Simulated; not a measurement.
# Core levels in a random alloy: AlRh (Al on 50 % of the Rh sites, one arrangement), part 3 of 3

What do XPS lines of AlRh (Al on 50 % of the Rh sites, one arrangement) look like, site by site?

DFT, LDA, plane-wave PAW, default files, scalar-relativistic.

So far: Starting point; Relaxation; Valence states.

## 3. Valence states (continued)

States with weight above 0.08 nearest the zero at Γ of the zone, within the window kept, -8.7 to 1.4 eV (levels that the program groups as degenerate share a row):

| E (eV) | weight, total |
| --- | --- |
| -3.01 | 0.14 |
| -3.00 | 0.12 |
| -1.76 | 0.09 |
| -1.43 | 0.13 |
| -1.03 | 0.19 |
| -0.83 | 0.20 |
| -0.78 | 0.10 |
| -0.78 | 0.13 |
| -0.65 | 0.09 |
| -0.36 | 0.21 |

States with weight above 0.08 nearest the zero at X of the zone, within the window kept, -8.7 to 1.4 eV (levels that the program groups as degenerate share a row):

| E (eV) | weight, total |
| --- | --- |
| -4.07 | 0.15 |
| -4.01 | 0.34 |
| -3.50 | 0.33 |
| -1.89 | 0.12 |
| -1.76 | 0.10 |
| -1.52 | 0.08 |
| -0.65 | 0.12 |
| -0.36 | 0.19 |
| -0.14 | 0.31 |
| 0.63 | 0.46 |

The largest force component on a free atom is 0.025 eV/Å, so the atoms are at rest for these settings too. At the Fermi level the DOS is 7.34 states/eV a cell, and on the broadened curves Rh 4d holds 70 % of the total there.

## 4. Core levels by total-energy differences

XPS shifts tell sites apart. Each chosen atom gets a core hole in a self-consistent pass of its own.

File input.yaml:

```yaml
crystal:
  lattice:
    - [-3.9377997864, 3.9377997864, 3.9377997864]
    - [3.9377997864, -3.9377997864, 3.9377997864]
    - [3.9377997864, 3.9377997864, -3.9377997864]
  atoms:
    - { symbol: Rh_h, position: [-0.01248287, 0.2317084864, 0.7441913564] }
    - { symbol: Rh, position: [0.0026160602, 0.5052321205, 0.5026160602] }
    - { symbol: Al_h, position: [-0.0334640888, 0.6824255643, 0.2158896531] }
    - { symbol: Rh, position: [0.249760347, -0.0004793061, 0.749760347] }
    - { symbol: Al, position: [0.0107704426, 0.0439102704, 0.0107704426] }
    - { symbol: Al, position: [0.2302026667, 0.2666370456, 0.5364343789] }
    - { symbol: Rh_h, position: [0.2978184818, 0.5085473079, 0.2978184818] }
    - { symbol: Al, position: [0.492792173, 0.7620185109, 0.769226338] }
    - { symbol: Al, position: [0.2158896531, 0.6824255643, -0.0334640888] }
    - { symbol: Al_h, position: [0.5331398278, 0.0439102704, 0.5331398278] }
    - { symbol: Al_h, position: [0.5364343789, 0.2666370456, 0.2302026667] }
    - { symbol: Rh, position: [0.710728826, 0.5085473079, 0.710728826] }
    - { symbol: Rh_h, position: [0.5026160602, 0.5052321205, 0.0026160602] }
    - { symbol: Al, position: [0.769226338, 0.7620185109, 0.492792173] }
    - { symbol: Rh, position: [0.749760347, -0.0004793061, 0.249760347] }
    - { symbol: Rh, position: [0.7441913564, 0.2317084864, -0.01248287] }
kpoints:
  mp_grid: { grid: [6, 6, 6] }
scf:
  occupations: { method: fermi_dirac, width: 0.08 }
  n_extra_bands: 16
hamiltonian:
  xc: lda
  pseudopotentials: { kind: paw }
output:
  forces: true
  core_levels:
    shells: { Rh_h: "3d", Al_h: "2p" }
    counted_from: fermi_level
    add_spin: false
```

The run is started by

```sh
$ dft run input.yaml --threads 4 --pin off --max-ram 14336MiB --backend cpu --events-out ev --progress --plain --runs-dir out
```

Numbers of over 12 decimals in the logs are rounded to 6 here.

The log of the run:

```text
[...]
Crystal: 16 atoms, lattice volume = 244.242 Å³
Basis set: ecut = 420 eV, 4753 PW (Γ)
Bands: 96, of which v1, the nominal top of the filled ones, is band 80 counted from 1 (79 counted from 0)
Symmetry: 1 space group operations
[...]
k-points: 112 of 216 (time reversal used)
[...]
SCF iter   1: F=—  HF=-54341.726543 eV  |F-HF|=—  |Δ(HF+E_count)|=         —  Δρ=1.09e-2  dr2=2.85e-1  ethr=1.77e-3  ⟨swp⟩=6.1  Hψ=40810  notcnv=0  defer=79
[...]
SCF iter   7: F=-54341.681621 eV  HF=-54341.681621 eV  |F-HF|=6.10e-8  |Δ(HF+E_count)|=   1.69e-7  Δρ=4.54e-6  dr2=7.92e-8  ethr=6.25e-11  ⟨swp⟩=10.0  Hψ=44525  notcnv=0
SCF 1 converged in 7 iterations: F = -54341.681621 eV  dr2 = 7.92e-8
[...]
── core hole 1/6: 3d of Rh_h 0 ──
── 3d of Rh_h 0: 306.452 eV over the cell without the hole, in 9 iterations ──
── core hole 2/6: 2p of Al_h 2 ──
── 2p of Al_h 2: 72.799 eV over the cell without the hole, in 9 iterations ──
── core hole 3/6: 3d of Rh_h 6 ──
── 3d of Rh_h 6: 306.640 eV over the cell without the hole, in 9 iterations ──
── core hole 4/6: 2p of Al_h 9 ──
── 2p of Al_h 9: 72.844 eV over the cell without the hole, in 9 iterations ──
── core hole 5/6: 2p of Al_h 10 ──
── 2p of Al_h 10: 72.641 eV over the cell without the hole, in 9 iterations ──
── core hole 6/6: 3d of Rh_h 12 ──
── 3d of Rh_h 12: 306.379 eV over the cell without the hole, in 9 iterations ──
SCF converged after 7 iterations
Free energy (F): -54341.681621 eV
[...]
Internal energy: -54341.509073 eV  (E = F + TS)
E sigma→0 (E₀):  -54341.595347 eV
Entropy (-TS):   -0.172548 eV (-10.784 meV/atom)
Fermi energy:    13.603404 eV
[...]
--- Forces (eV/Å), atoms counted from 1 ---
  atom   1  Rh_h    -0.00004751    -0.00000009    -0.01511908
  atom   2  Rh      -0.01721298     0.00000005    -0.01721296
  atom   3  Al_h     0.01699006     0.00000023    -0.00043719
  atom   4  Rh       0.01453045    -0.00000005     0.01453034
  atom   5  Al       0.00198178    -0.00374452     0.00198183
  atom   6  Al       0.00570619    -0.00000007    -0.02508468
  atom   7  Rh_h     0.00858171     0.01565852     0.00858178
  atom   8  Al       0.00516350    -0.00000022    -0.00293985
  atom   9  Al      -0.00043729     0.00000019     0.01699005
  atom  10  Al_h     0.00198179     0.00374445     0.00198173
  atom  11  Al_h    -0.02508469    -0.00000014     0.00570612
  atom  12  Rh       0.00858177    -0.01565838     0.00858172
  atom  13  Rh_h    -0.01721304     0.00000006    -0.01721300
  atom  14  Al      -0.00293980    -0.00000018     0.00516349
  atom  15  Rh       0.01453038    -0.00000006     0.01453049
  atom  16  Rh      -0.01511904    -0.00000008    -0.00004754
  max |Σ_I F_I| component: 6.75e-6 eV/Å
--- Band table (eV; the first three rows and the last of 112) ---
  k-point 0: bands = [... 76 lower, 13.0605, 13.2458, 13.3864, 13.4583, 13.4638, 13.5484, 13.6176, 13.9480, ... 12 higher]
  k-point 1: bands = [... 76 lower, 13.0414, 13.1540, 13.2070, 13.3882, 13.6648, 13.7714, 13.8859, 14.2025, ... 12 higher]
  k-point 2: bands = [... 76 lower, 13.0250, 13.1608, 13.2623, 13.3971, 13.7760, 14.1211, 14.2070, 14.3586, ... 12 higher]
  k-point 111: bands = [... 76 lower, 12.8559, 12.9282, 13.0784, 13.2640, 13.4122, 13.9859, 15.4378, 15.6527, ... 12 higher]
--- Core levels from the Fermi level (as output.core_levels.counted_from types it; a hole's nearest image at 6.8 Å) ---
  the holes have no spin, as output.core_levels.add_spin types it
  atom         alike  shell      binding/eV   shift/eV difference/eV images/eV   SCF
  Rh_h 0           1     3d         306.452     +0.000       306.452         –     9
  Al_h 2           1     2p          72.799     +0.000        72.799         –     9
  Rh_h 6           1     3d         306.640     +0.188       306.640         –     9
  Al_h 9           1     2p          72.844     +0.045        72.844         –     9
  Al_h 10          1     2p          72.641     -0.158        72.641         –     9
  Rh_h 12          1     3d         306.379     -0.073       306.379         –     9
  the dataset of Rh_h with a 3d hole: scattering error 0.003 eV; free atom: scalar-relativistic, large and small components
  the two lines of Rh_h's 3d: 3d3/2 +2.836 eV and 3d5/2 -1.890 eV off its levels, 2 : 3 in strength
  the dataset of Al_h with a 2p hole: scattering error 0.001 eV (0.004 eV in the local channel); free atom: scalar-relativistic, large and small components
  the two lines of Al_h's 2p: 2p1/2 +0.276 eV and 2p3/2 -0.138 eV off its levels, 1 : 2 in strength
```

Wall time 9.1 min (4 threads of Arm Neoverse V2, shared host); peak memory 2 GiB.

This step gave:

```yaml
symmetry_operations: 1
```

Levels are total-energy differences with one electron taken from the core. The electron goes to the Fermi level, so the difference is a binding energy from E_F. The hole's nearest image is 6.8 Å away, and the holes carry no spin, so absolute levels are rough.

| atom | region | shell | level (eV) | shift (eV) | j lines (eV) | doubts |
| --- | --- | --- | --- | --- | --- | --- |
| Rh1 | - | 3d | 306.45 | +0.07 | 309.29 / 304.56 | - |
| Al3 | - | 2p | 72.80 | +0.16 | 73.07 / 72.66 | - |
| Rh7 | - | 3d | 306.64 | +0.26 | 309.48 / 304.75 | - |
| Al10 | - | 2p | 72.84 | +0.20 | 73.12 / 72.71 | - |
| Al11 | - | 2p | 72.64 | +0.00 | 72.92 / 72.50 | - |
| Rh13 | - | 3d | 306.38 | +0.00 | 309.21 / 304.49 | - |

Levels of p, d and f shells are means over their two j lines, weighted by degeneracy; the splitting comes from the atom's own solve. Shifts count from the last listed atom of each element.

The Rh 3d lines of the listed atoms alone (other atoms of the cell aren't counted), as Gaussians 0.5 eV wide, no depth weighting. Table of intensity by Rh 3d level; read off at these points:

| Rh 3d level (eV) | intensity (%) |
| --- | --- |
| 303.500 | 9.3e-4 |
| 303.750 | 0.118 |
| 304.000 | 3.94 |
| 304.250 | 35.5 |
| 304.500 | 93.0 |
| 304.593 | 100.0 |
| 304.750 | 81.2 |
| 305.000 | 25.6 |
| 305.250 | 2.66 |
| 305.500 | 0.0777 |
| 305.750 | 6.2e-4 |
| 306.000 | 0 |
| 306.250 | 0 |
| 306.500 | 0 |
| 306.750 | 0 |
| 307.000 | 0 |
| 307.250 | 0 |
| 307.500 | 0 |
| 307.750 | 0 |
| 308.000 | 0 |
| 308.250 | 0.00106 |
| 308.500 | 0.115 |
| 308.750 | 3.44 |
| 309.000 | 27.3 |
| 309.250 | 64.0 |
| 309.305 | 66.6 |
| 309.500 | 50.7 |
| 309.750 | 14.5 |
| 310.000 | 1.34 |
| 310.250 | 0.0349 |
| 310.500 | 2.4e-4 |

The Al 2p lines of the listed atoms alone (other atoms of the cell aren't counted), as Gaussians 0.8 eV wide, no depth weighting. Intensity against Al 2p level; read off at these points:

| Al 2p level (eV) | intensity (%) |
| --- | --- |
| 71.20 | 0.0212 |
| 71.40 | 0.182 |
| 71.60 | 1.13 |
| 71.80 | 5.05 |
| 72.00 | 16.5 |
| 72.20 | 39.5 |
| 72.40 | 70.4 |
| 72.60 | 94.7 |
| 72.73 | 100.0 |
| 72.80 | 98.7 |
| 73.00 | 81.8 |
| 73.20 | 54.7 |
| 73.40 | 29.3 |
| 73.60 | 12.3 |
| 73.80 | 3.88 |
| 74.00 | 0.905 |
| 74.20 | 0.154 |
| 74.40 | 0.0188 |
| 74.60 | 0.00164 |

## 5. Outcome

```json
{
 "spread of the Rh level over the listed sites": "0.26 eV",
 "spread of the Al level over the listed sites": "0.20 eV",
 "strongest listed peak within 13 eV of the zero, at 1486.7 eV": "2.9 eV binding, mostly Rh 4d",
 "strongest listed peak within 13 eV of the zero, at 21.2 eV": "2.9 eV binding, mostly Rh 4d",
 "Rh 4d centre of the filled part": "-2.46 eV (8.4 states an atom)"
}
```

In words: Over the listed sites the core levels spread as follows: Rh 0.26 eV and Al 0.20 eV. Among the sites run, the most bound Rh 3d level is that of Rh7, bonded to 8 Al and 5 Rh; the least bound, 0.26 eV shallower, that of Rh13, bonded to 6 Rh and 6 Al. Among the sites run, the most bound Al 2p level is that of Al10, bonded to 6 Al and 6 Rh; the least bound, 0.20 eV shallower, that of Al11, bonded to 7 Rh and 3 Al. At 21.2 eV the valence spectrum has its highest listed peaks within 10.8 eV at 0.6 eV (Rh 4d), 1.1 eV (Rh 4d), 1.6 eV (Rh 4d) and 2.9 eV (Rh 4d). At 1486.7 eV the valence spectrum has its highest listed peaks within 10.8 eV at 0.6 eV (Rh 4d), 1.1 eV (Rh 4d), 1.6 eV (Rh 4d) and 2.9 eV (Rh 4d). The shell named is the one with most of the intensity, cross sections included, not always the one with most states there. In the main run, from 1486.7 eV towards hard X-rays the Rh 5s share grows by 9 points, as its cross section falls more slowly with photon energy than those of the shells it gains on. Shifts mix charge transfer, volume and screening, so their sign doesn't give the direction of charge flow by itself.

[Logs are printed without paths, hosts, clocks, repeated set-up lines and the standing remarks that a program may print on its own settings, such as how far it seeks lower states.]

[Hosts, paths, dates, database ids (printed as entryN), source tags and the programs' standing remarks are cut or masked in the printed files.]

[Maps of the electrostatic potential energy from the program leave out the sawtooth potential of an applied field or a dipole correction, so their vacuum need not be flat; work functions include it.]
